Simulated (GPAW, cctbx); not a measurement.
# What do these deviations say about the bonding?

RbBiCl6, Fm-3m (no. 225), a = 11.6770 Å, b = 11.6770 Å, c = 11.6770 Å, α = 90.00°, β = 90.00°, γ = 90.00°.

```csv
atom,mult.,x,y,z
Bi1,4,0,0,0
Rb1,4,1/2,0,0
Cl1,24,0.7850,0,0
```

The cell comes from substitution in a known structure type and wasn't matched to any measured phase.

Absolute values of the static structure factors of the conventional cell from DFT (PBE, GPAW) against free spherical atoms, in electrons:

```
hkl  d (Å)  free atoms  crystal
111  6.742      264.50   264.46
020  5.838      593.24   592.35
022  4.128      344.59   342.24
131  3.521      152.13   150.76
222  3.371      128.38   125.51
040  2.919      685.16   686.79
133  2.679       64.97    63.45
042  2.611      474.38   474.80
242  2.384      283.28   283.44
333  2.247        7.30     8.53
```

**Question.** Which way does charge move, and which reflections show it best?

Project each element's phase sum on the total phase. |F| rises if density moves to atoms that scatter in phase and falls if it moves to atoms that scatter against it; the rule is for low angles, since changes of shape take over beyond. Where all elements are in phase the terms compete, and the compactness of the donor's and the acceptor's density matters too.

| hkl | Bi in phase | Rb in phase | Cl in phase | change (e) | (%) |
| --- | --- | --- | --- | --- | --- |
| 111 | +4.0 | -4.0 | +5.2 | -0.04 | 0.0 |
| 020 | +4.0 | +4.0 | +8.8 | -0.89 | -0.2 |
| 022 | +4.0 | +4.0 | -6.5 | -2.35 | -0.7 |
| 131 | +4.0 | -4.0 | -1.4 | -1.36 | -0.9 |
| 222 | +4.0 | +4.0 | -21.7 | -2.87 | -2.2 |
| 040 | +4.0 | +4.0 | +21.1 | +1.63 | +0.2 |
| 133 | +4.0 | -4.0 | -8.1 | -1.52 | -2.3 |
| 042 | +4.0 | +4.0 | +5.9 | +0.41 | +0.1 |

Low-angle reflections that set elements apart and change by more than 0.05 e: 022, 131, 222, 133 and 042 (111 hardly moves and tells little). The signs fit a gain of density on Cl and a loss on Bi and Rb, apart from 042. The best witness is 133, -2.3 %, where Cl enters with -8.1. The real-space density agrees: Voronoi charges Bi +0.62, Rb +0.19, Cl -0.14 e. The shortest bond, Bi–Cl, has Δρ = +0.05 e/Å³ at its midpoint.

What the underlying runs cost (RbBiCl6), on shared hosts:

| program | run | level | atoms | k-mesh | cutoff | hardware | wall time |
| --- | --- | --- | --- | --- | --- | --- | --- |
| GPAW | relaxation | PBE | 8 | 3×3×3 | 570 eV | 4 MPI ranks of Arm Neoverse V1 | 3 min |
| GPAW | SCF and density | PBE | 8 | 3×3×3 | 450 eV | 4 MPI ranks of Arm Neoverse V1 | 19 s |
| cctbx | structure factors | – | – | – | – | 1 thread of Arm Neoverse V1 | 0.38 s |

Each time is that of one step. Some steps read the files of earlier runs, which need not all be listed here.

[Outputs are excerpts: Python notices, other lines and further rows are left out; steps that failed or that the build refused (PBEsol, TPSS) are not shown.]

[Logs are printed without paths, hosts, clocks, repeated set-up lines and the standing remarks that a program may print on its own settings, such as how far it seeks lower states.]
